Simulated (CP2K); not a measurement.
# NEXAFS of imidazole from linear-response TDDFT, part 2 of 3

Wanted: line positions and strengths at the C K edge of imidazole.

CP2K 2026.2; core excitations of imidazole by linear-response TDDFT with core-valence separation.

So far. Step 2 (Geometry): The optimisation converged. Bond lengths (Å): C1–C2 1.378, C1–N5 1.382, C2–N3 1.383, N3–C4 1.373, C4–N5 1.324, C–H 1.083 to 1.085, N–H 1.014.

### Step 4. GW2X correction, C K edge

Level of this step: core excitations by linear-response TDDFT with core-valence separation, all-electron GAPW, PBEh(45%), GW2X correction of the core level (CP2K).

Changed: GW2X switched on. The orbitals of the earlier run with this functional and basis are copied in, so most of the SCF is skipped.

The input, run.inp:

```
&GLOBAL
  PROJECT mol
  RUN_TYPE ENERGY
  PRINT_LEVEL LOW
&END GLOBAL
&FORCE_EVAL
  &DFT
    BASIS_SET_FILE_NAME EMSL_BASIS_SETS
    POTENTIAL_FILE_NAME POTENTIAL
    AUTO_BASIS RI_XAS MEDIUM
    CHARGE 0
    &MGRID
      CUTOFF 300
      REL_CUTOFF 50
      NGRIDS 5
    &END MGRID
    &QS
      METHOD GAPW
    &END QS
    &POISSON
      PERIODIC NONE
      PSOLVER WAVELET
    &END POISSON
    &SCF
      SCF_GUESS RESTART
      EPS_SCF 1.0E-07
      MAX_SCF 60
    &END SCF
    &XC
      &XC_FUNCTIONAL
        &HYB_GGA_XC_PBEH
          _BETA 0.45
        &END HYB_GGA_XC_PBEH
      &END XC_FUNCTIONAL
      &HF
        FRACTION 0.45
        &MEMORY
          MAX_MEMORY 3600
        &END MEMORY
      &END HF
    &END XC
    &XAS_TDP
      &DONOR_STATES
        DEFINE_EXCITED BY_INDEX
        ATOM_LIST 1 2 4
        STATE_TYPES 1s 1s 1s
        N_SEARCH 5
        LOCALIZE
      &END DONOR_STATES
      TAMM_DANCOFF T
      N_EXCITED 30
      GRID C 150 200
      &KERNEL
        RI_REGION 3
        &XC_FUNCTIONAL
          &HYB_GGA_XC_PBEH
            _BETA 0.45
          &END HYB_GGA_XC_PBEH
        &END XC_FUNCTIONAL
        &EXACT_EXCHANGE
          FRACTION 0.45
        &END EXACT_EXCHANGE
      &END KERNEL
      &GW2X
      &END GW2X
    &END XAS_TDP
    &LOCALIZE
    &END LOCALIZE
  &END DFT
  &SUBSYS
    &CELL
      ABC 13 13 13
      PERIODIC NONE
    &END CELL
    &TOPOLOGY
      &CENTER_COORDINATES
      &END CENTER_COORDINATES
    &END TOPOLOGY
    &COORD
      C    -0.813101   -0.936268    0.078256
      C    -0.899683    0.409895   -0.203552
      N     0.398629    0.878971   -0.123239
      C     1.199601   -0.188869    0.197837
      N     0.496066   -1.302797    0.329066
      H    -1.618321   -1.662454    0.118202
      H    -1.733653    1.058655   -0.441641
      H     0.696930    1.836003   -0.276532
      H     2.273532   -0.093137    0.321603
    &END COORD
    &KIND C
      BASIS_SET aug-cc-pVDZ
      POTENTIAL ALL
    &END KIND
    &KIND N
      BASIS_SET aug-cc-pVDZ
      POTENTIAL ALL
    &END KIND
    &KIND H
      BASIS_SET aug-cc-pVDZ
      POTENTIAL ALL
    &END KIND
  &END SUBSYS
&END FORCE_EVAL
```

Command:

```
$ OMP_NUM_THREADS=2 cp2k.psmp -i run.inp -o run.out
```

Numbers of over 12 decimals in the logs are rounded to 6 here.

Output:

```text
 [... SCF ...]
 Total energy:                                              -226.003453
 [...]
  # Start of calculations for donor state of type 1s for atom   2 of kind C
    The following localized MO(s) have been associated with the donor state(s)
    based on the overlap with the components of a minimal STO basis:
                                             Spin   MO index     overlap(sum)
                                                1          4          0.99102
    The next best overlap for spin 1 is 0.00000 for MO with index    1
    Mulliken population analysis retricted to the associated MO(s) yields:
                                                  Spin  MO index     charge
                                                     1         4      0.991
    - GW2X correction for donor MO with spin  1 and MO index    4:
                             iteration                convergence (eV)
                                     1                       11.263330
                                     2                        2.079183
                                     3                        0.027678
                                     4                        0.000004
      Final GW2X shift for this donor MO (eV):   5.727899
    Calculations done:
    First singlet XAS excitation energy (eV):                288.441558
    Ionization potentials for XPS (GW2X):                    292.523032
  # Start of calculations for donor state of type 1s for atom   4 of kind C
    The following localized MO(s) have been associated with the donor state(s)
    based on the overlap with the components of a minimal STO basis:
                                             Spin   MO index     overlap(sum)
                                                1          3          0.99949
    The next best overlap for spin 1 is 0.00000 for MO with index    1
    Mulliken population analysis retricted to the associated MO(s) yields:
                                                  Spin  MO index     charge
                                                     1         3      1.000
    - GW2X correction for donor MO with spin  1 and MO index    3:
                             iteration                convergence (eV)
[...]
Final GW2X shift for this donor MO (eV):   5.722391
    Calculations done:
    First singlet XAS excitation energy (eV):                288.579587
    Ionization potentials for XPS (GW2X):                    293.246338
  # Computing the RI 3-center Exchange integrals for batch    2(/   2) of 1 atoms of kind: C
  # Start of calculations for donor state of type 1s for atom   1 of kind C
    The following localized MO(s) have been associated with the donor state(s)
    based on the overlap with the components of a minimal STO basis:
                                             Spin   MO index     overlap(sum)
                                                1          5          0.99017
    The next best overlap for spin 1 is 0.00000 for MO with index    1
    Mulliken population analysis retricted to the associated MO(s) yields:
                                                  Spin  MO index     charge
                                                     1         5      0.990
    - GW2X correction for donor MO with spin  1 and MO index    5:
                             iteration                convergence (eV)
[...]
3                        0.023735
                                     4                        0.000003
      Final GW2X shift for this donor MO (eV):   5.779228
    Calculations done:
    First singlet XAS excitation energy (eV):                288.361904
    Ionization potentials for XPS (GW2X):                    292.080943
  !===========================================================================!
  !     End of TDDFPT driven X-rays absorption spectroscopy calculations      !
  !===========================================================================!
 ENERGY| Total FORCE_EVAL ( QS ) energy [hartree]           -224.834870
```

Run time: 26 s. Hardware: 2 threads of Arm Neoverse V1, shared host; peak memory 1.6 GiB; 44 s of CPU time.

The closing ENERGY line (-224.835 Ha) differs from the SCF total energy (-226.003 Ha); it is printed after the GW2X step and isn't used here.

Against PBEh(45%) in aug-cc-pVDZ, the leading lines move by +5.78 eV (C1, to 288.36), +5.73 eV (C2, to 288.44) and +5.72 eV (C4, to 288.58).

```tsv
atom	GW2X shift (eV)	core ionisation energy (eV)	leading line (eV)	term value (eV)
C1	5.78	292.08	288.36	3.72
C2	5.73	292.52	288.44	4.08
C4	5.72	293.25	288.58	4.67
```

### Step 5. Another functional, C K edge

Changed: functional from PBEh(45%) to PBEh(60%).

The input, run.inp:

```
&GLOBAL
  PROJECT mol
  RUN_TYPE ENERGY
  PRINT_LEVEL LOW
&END GLOBAL
&FORCE_EVAL
  &DFT
    BASIS_SET_FILE_NAME EMSL_BASIS_SETS
    POTENTIAL_FILE_NAME POTENTIAL
    AUTO_BASIS RI_XAS MEDIUM
    CHARGE 0
    &MGRID
      CUTOFF 300
      REL_CUTOFF 50
      NGRIDS 5
    &END MGRID
    &QS
      METHOD GAPW
    &END QS
    &POISSON
      PERIODIC NONE
      PSOLVER WAVELET
    &END POISSON
    &SCF
      SCF_GUESS ATOMIC
      EPS_SCF 1.0E-07
      MAX_SCF 60
    &END SCF
    &XC
      &XC_FUNCTIONAL
        &HYB_GGA_XC_PBEH
          _BETA 0.60
        &END HYB_GGA_XC_PBEH
      &END XC_FUNCTIONAL
      &HF
        FRACTION 0.6
        &MEMORY
          MAX_MEMORY 3600
        &END MEMORY
      &END HF
    &END XC
    &XAS_TDP
      &DONOR_STATES
        DEFINE_EXCITED BY_INDEX
        ATOM_LIST 1 2 4
        STATE_TYPES 1s 1s 1s
        N_SEARCH 5
        LOCALIZE
      &END DONOR_STATES
      TAMM_DANCOFF T
      N_EXCITED 30
      GRID C 150 200
      &KERNEL
        RI_REGION 3
        &XC_FUNCTIONAL
          &HYB_GGA_XC_PBEH
            _BETA 0.60
          &END HYB_GGA_XC_PBEH
        &END XC_FUNCTIONAL
        &EXACT_EXCHANGE
          FRACTION 0.6
        &END EXACT_EXCHANGE
      &END KERNEL
    &END XAS_TDP
    &LOCALIZE
    &END LOCALIZE
  &END DFT
  &SUBSYS
    &CELL
      ABC 13 13 13
      PERIODIC NONE
    &END CELL
    &TOPOLOGY
      &CENTER_COORDINATES
      &END CENTER_COORDINATES
    &END TOPOLOGY
    &COORD
      C    -0.813101   -0.936268    0.078256
      C    -0.899683    0.409895   -0.203552
      N     0.398629    0.878971   -0.123239
      C     1.199601   -0.188869    0.197837
      N     0.496066   -1.302797    0.329066
      H    -1.618321   -1.662454    0.118202
      H    -1.733653    1.058655   -0.441641
      H     0.696930    1.836003   -0.276532
      H     2.273532   -0.093137    0.321603
    &END COORD
    &KIND C
      BASIS_SET aug-cc-pVDZ
      POTENTIAL ALL
    &END KIND
    &KIND N
      BASIS_SET aug-cc-pVDZ
      POTENTIAL ALL
    &END KIND
    &KIND H
      BASIS_SET aug-cc-pVDZ
      POTENTIAL ALL
    &END KIND
  &END SUBSYS
&END FORCE_EVAL
```

Output:

```text
 [... SCF ...]
 Total energy:                                              -226.014959
 [...]
  # Start of calculations for donor state of type 1s for atom   2 of kind C
    The following localized MO(s) have been associated with the donor state(s)
    based on the overlap with the components of a minimal STO basis:
                                             Spin   MO index     overlap(sum)
                                                1          4          0.99234
[...]
Mulliken population analysis retricted to the associated MO(s) yields:
                                                  Spin  MO index     charge
                                                     1         5      0.991
    Calculations done:
    First singlet XAS excitation energy (eV):                286.527619
  !===========================================================================!
  !     End of TDDFPT driven X-rays absorption spectroscopy calculations      !
  !===========================================================================!
 ENERGY| Total FORCE_EVAL ( QS ) energy [hartree]           -226.014959
```

It took 71 s on 2 threads; peak memory 1.6 GiB.

Against PBEh(45%) in aug-cc-pVDZ, the leading lines move by +3.95 eV (C1, to 286.53), +3.99 eV (C2, to 286.70) and +3.84 eV (C4, to 286.70); the strength of C1's goes from 0.0537 to 0.0627. The next line of C1 over the strength cut lies 2.96 eV higher, against 1.98.

### Step 6. Another basis, C K edge

Changed: basis from aug-cc-pVDZ to pc-2.

The input, run.inp:

```
&GLOBAL
  PROJECT mol
  RUN_TYPE ENERGY
  PRINT_LEVEL LOW
&END GLOBAL
&FORCE_EVAL
  &DFT
    BASIS_SET_FILE_NAME EMSL_BASIS_SETS
    POTENTIAL_FILE_NAME POTENTIAL
    AUTO_BASIS RI_XAS MEDIUM
    CHARGE 0
    &MGRID
      CUTOFF 300
      REL_CUTOFF 50
      NGRIDS 5
    &END MGRID
    &QS
      METHOD GAPW
    &END QS
    &POISSON
      PERIODIC NONE
      PSOLVER WAVELET
    &END POISSON
    &SCF
      SCF_GUESS ATOMIC
      EPS_SCF 1.0E-07
      MAX_SCF 60
    &END SCF
    &XC
      &XC_FUNCTIONAL
        &HYB_GGA_XC_PBEH
          _BETA 0.45
        &END HYB_GGA_XC_PBEH
      &END XC_FUNCTIONAL
      &HF
        FRACTION 0.45
        &MEMORY
          MAX_MEMORY 3600
        &END MEMORY
      &END HF
    &END XC
    &XAS_TDP
      &DONOR_STATES
        DEFINE_EXCITED BY_INDEX
        ATOM_LIST 1 2 4
        STATE_TYPES 1s 1s 1s
        N_SEARCH 5
        LOCALIZE
      &END DONOR_STATES
      TAMM_DANCOFF T
      N_EXCITED 30
      GRID C 150 200
      &KERNEL
        RI_REGION 3
        &XC_FUNCTIONAL
          &HYB_GGA_XC_PBEH
            _BETA 0.45
          &END HYB_GGA_XC_PBEH
        &END XC_FUNCTIONAL
        &EXACT_EXCHANGE
          FRACTION 0.45
        &END EXACT_EXCHANGE
      &END KERNEL
    &END XAS_TDP
    &LOCALIZE
    &END LOCALIZE
  &END DFT
  &SUBSYS
    &CELL
      ABC 13 13 13
      PERIODIC NONE
    &END CELL
    &TOPOLOGY
      &CENTER_COORDINATES
      &END CENTER_COORDINATES
    &END TOPOLOGY
    &COORD
      C    -0.813101   -0.936268    0.078256
      C    -0.899683    0.409895   -0.203552
      N     0.398629    0.878971   -0.123239
      C     1.199601   -0.188869    0.197837
      N     0.496066   -1.302797    0.329066
      H    -1.618321   -1.662454    0.118202
      H    -1.733653    1.058655   -0.441641
      H     0.696930    1.836003   -0.276532
      H     2.273532   -0.093137    0.321603
    &END COORD
    &KIND C
      BASIS_SET pc-2
      POTENTIAL ALL
    &END KIND
    &KIND N
      BASIS_SET pc-2
      POTENTIAL ALL
    &END KIND
    &KIND H
      BASIS_SET pc-2
      POTENTIAL ALL
    &END KIND
  &END SUBSYS
&END FORCE_EVAL
```

Output:

```text
 [... SCF ...]
 Total energy:                                              -226.054947
 [...]
  # Start of calculations for donor state of type 1s for atom   2 of kind C
    The following localized MO(s) have been associated with the donor state(s)
    based on the overlap with the components of a minimal STO basis:
                                             Spin   MO index     overlap(sum)
                                                1          4          0.99848
[...]
Mulliken population analysis retricted to the associated MO(s) yields:
                                                  Spin  MO index     charge
                                                     1         5      0.999
    Calculations done:
    First singlet XAS excitation energy (eV):                282.295499
  !===========================================================================!
  !     End of TDDFPT driven X-rays absorption spectroscopy calculations      !
  !===========================================================================!
 ENERGY| Total FORCE_EVAL ( QS ) energy [hartree]           -226.054947
```

The job ended after 84 s (2 threads; peak memory 2.2 GiB; 2.5 min of CPU time).

Against PBEh(45%) in aug-cc-pVDZ, the leading lines move by -0.28 eV (C1, to 282.30), -0.28 eV (C2, to 282.43) and -0.22 eV (C4, to 282.64); the strength of C1's goes from 0.0537 to 0.0564.

```tsv
atom	energy (eV)	states	strength, one atom
C1 (bonded to C, N and H)	282.30	1	0.0564
	284.31	1	0.0021
	284.80	1	0.0112
	285.40	1	0.0068
C2 (bonded to C, N and H)	282.43	1	0.0541
	284.61	1	0.0158
	285.65	1	0.0061
	286.62	1	0.0029
C4 (bonded to 2 N and H)	282.64	1	0.0600
	285.44	1	0.0145
	286.45	1	0.0069
	287.43	1	0.0032
```

(Part 2 of 3 ends here.)

[Banner, clock and machine lines of the logs are left out without a mark of their own.]

[Logs are printed without paths, hosts, clocks, repeated set-up lines and the standing remarks that a program may print on its own settings, such as how far it seeks lower states.]

[Hosts, paths, dates, database ids (printed as entryN), source tags and the programs' standing remarks are cut or masked in the printed files.]
